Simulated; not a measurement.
## 1T-ZnBr2 under Hf2CO2 MXene, AC: dipole of the cell against applied field, fitted and tested on a withheld row

System: 1T-ZnBr2 under Hf2CO2 MXene, AC, 2 Br, 1 Zn, 2 O, 2 Hf and 1 C in the cell. Cell as run: a = 3.358, b = 3.358, c = 28.714 Å, angles 90.0, 90.0, 120.0°, 8 atoms. From the study “Stack of 1T-ZnBr2 under Hf2CO2 MXene, shifted by two thirds of the diagonal in a perpendicular field”.

Method: plane-wave DFT, PBE-D3(BJ), built-in PAW; response to a field along the normal, atoms held. The program's warnings: vacuum below Fermi and xc potential rough in thin density. Semilocal functionals give gaps that are too small, and excitons are not included. The field series itself is without spin-orbit coupling.

The table, with one value held back:

```csv
applied field (V/Å),dipole of the cell (e·Å)
-0.3,-0.1817
-0.1,?
0,-0.0112
0.1,0.0456
0.5,0.2731
```

**Question.** Fit the rows given and predict the dipole of the cell at applied field = -0.1 V/Å.

**Law.** In a weak field the induced dipole is proportional to the field, so the points should lie on a straight line whose intercept is the permanent dipole. In symbols, p = c0 + c1 F, with dipole of the cell in e·Å.

**Fit.** Least squares on 4 rows: the means are 0.075 for F and 0.03145 for the value; the sums about the means are Sxx = 0.3275 and Sxy = 0.186185. So c1 = Sxy/Sxx = 0.568504 and c0 = 0.03145 − c1 × 0.075 = -0.011188.

```csv
applied field (V/Å),computed,fit,computed − fit
-0.3,-0.1817,-0.18174,0.00004
0,-0.0112,-0.01119,-0.00001
0.1,0.0456,0.04566,-0.00006
0.5,0.2731,0.27306,0.00004
```

The slope, 0.569 e Å²/V, is the response of the cell; times 14.40 eV Å it is a polarisability volume α of 8.19 Å³. Over the cell's area of 9.768 Å², 4πα/A = 10.5 Å, which in a slab model is d (1 − 1/ε).

**Prediction.** At applied field = -0.1 V/Å the law predicts -0.06804 e·Å. The computed value is -0.0680 e·Å, within one unit of its last digit of the prediction. The row lies between fitted rows, so this is an interpolation. The miss is of the size of the rounding of the printed values.

Measured cost of this study's runs, whether or not they are used above (PBE-D3(BJ), Hf2ZnCBr2O2, 8 atoms, k-mesh 18×18×1, cutoff 420 eV), all on 4 threads of Arm Neoverse V1, shared host:

| run | runs | wall time |
| --- | --- | --- |
| SCF, bands and DOS | 2 | 50 to 60 s each |
| SCF and bands | 3 | 46 to 54 s each |

[Logs are printed without paths, hosts, clocks, repeated set-up lines and the standing remarks that a program may print on its own settings, such as how far it seeks lower states.]

[Hosts, paths, dates, database ids (printed as entryN), source tags and the programs' standing remarks are cut or masked in the printed files.]

[Maps of the electrostatic potential energy from the program leave out the sawtooth potential of an applied field or a dipole correction, so their vacuum need not be flat; planar profiles and work functions include it.]
